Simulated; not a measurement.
## Sc2C monolayer: vibrational entropy S against temperature, fitted and tested on a withheld row

System: Sc2C monolayer, 1 C and 2 Sc in the cell. Cell as run: a = 3.276, b = 3.276, c = 28.600 Å, angles 90.0, 90.0, 120.0°, 3 atoms. From the study “Lattice dynamics of Sc2C monolayer”.

Method: DFT PBEsol, scalar-relativistic, plane waves, PAW. Settings shared by all rows: cutoff 420 eV, 18×18×1 k-mesh, 6×6×1 q-mesh, Methfessel-Paxton occupations, smearing width 0.15 eV. Values taken over the cell's volume include its vacuum. The program's warnings: eigensolver not converged and symmetry narrowed by fft grid. In a sheet or slab the interpolated bending branch near Γ is rough, since the rotational sum rule isn't imposed. A phonon run warned that its eigensolver left some bands unconverged in a pass. The starting cell was built on a prototype and not taken from a measurement. These are harmonic frequencies at zero temperature: anharmonic shifts, linewidths and thermal expansion are left out.

Harmonic thermodynamic functions per atom, from the density of states. Interpolated from a 6×6×1 q mesh.

Results; the value marked ? is withheld:

| temperature (K) | vibrational entropy S (J/mol-atom/K) |
| --- | --- |
| 0 | 0.00 |
| 100 | 5.31 |
| 200 | 14.49 |
| 300 | 22.22 |
| 400 | 28.43 |
| 500 | 33.52 |
| 600 | ? |
| 700 | 41.48 |
| 800 | 44.70 |
| 900 | 47.56 |
| 1000 | 50.14 |

Fit the rows given and predict the vibrational entropy S at temperature = 600 K.

**Law.** At high temperature the harmonic entropy is S = 3R [ln(T/θ₀) + 1] + b/T², with kθ₀ the geometric mean of ħω, so S − 3R ln T is a straight line in 1/T² (3R = 24.943 J/(mol K), T in K). Only rows from 300 K up are used. In symbols, S − 3R ln T = c0 + c1 (10⁴/T²), with vibrational entropy S in J/mol-atom/K.

**Fit.** Least squares on 7 rows: the means are 0.0388556 for 10⁴/T² and -121.543 for S − 3R ln T; the sums about the means are Sxx = 0.00819644 and Sxy = 0.171826. So c1 = Sxy/Sxx = 20.9635 and c0 = -121.543 − c1 × 0.0388556 = -122.358.

| temperature (K) | 10⁴/T² | S − 3R ln T | computed | fit | computed − fit |
| --- | --- | --- | --- | --- | --- |
| 300 | 0.11111 | -120.0517 | 22.22 | 22.243 | -0.023 |
| 400 | 0.0625 | -121.0175 | 28.43 | 28.400 | 0.030 |
| 500 | 0.04 | -121.4935 | 33.52 | 33.494 | 0.026 |
| 700 | 0.020408 | -121.9262 | 41.48 | 41.476 | 0.004 |
| 800 | 0.015625 | -122.0369 | 44.70 | 44.706 | -0.006 |
| 900 | 0.012346 | -122.1149 | 47.56 | 47.576 | -0.016 |
| 1000 | 0.01 | -122.1629 | 50.14 | 50.155 | -0.015 |

The intercept is 3R (1 − ln θ₀), so θ₀ = exp(1 − c0/3R) = 367 K, or 255 cm⁻¹.

**Prediction.** At temperature = 600 K, 10⁴/T² = 0.027778, the fit gives S − 3R ln T = -121.7757, so the law predicts 37.785 J/mol-atom/K. The computed value is 37.80 J/mol-atom/K, 0.015 above the prediction (under 0.1 % of it). The row lies between fitted rows, so this is an interpolation.

The run (DFPT phonons, PBEsol, Sc2C, 3 atoms, k-mesh 18×18×1, cutoff 420 eV, q-mesh 6×6×1) took 9.8 min on 8 threads of Arm Neoverse V2, shared host.

[Hosts, paths, dates, database ids (printed as entryN), source tags and the programs' standing remarks are cut or masked in the printed files.]
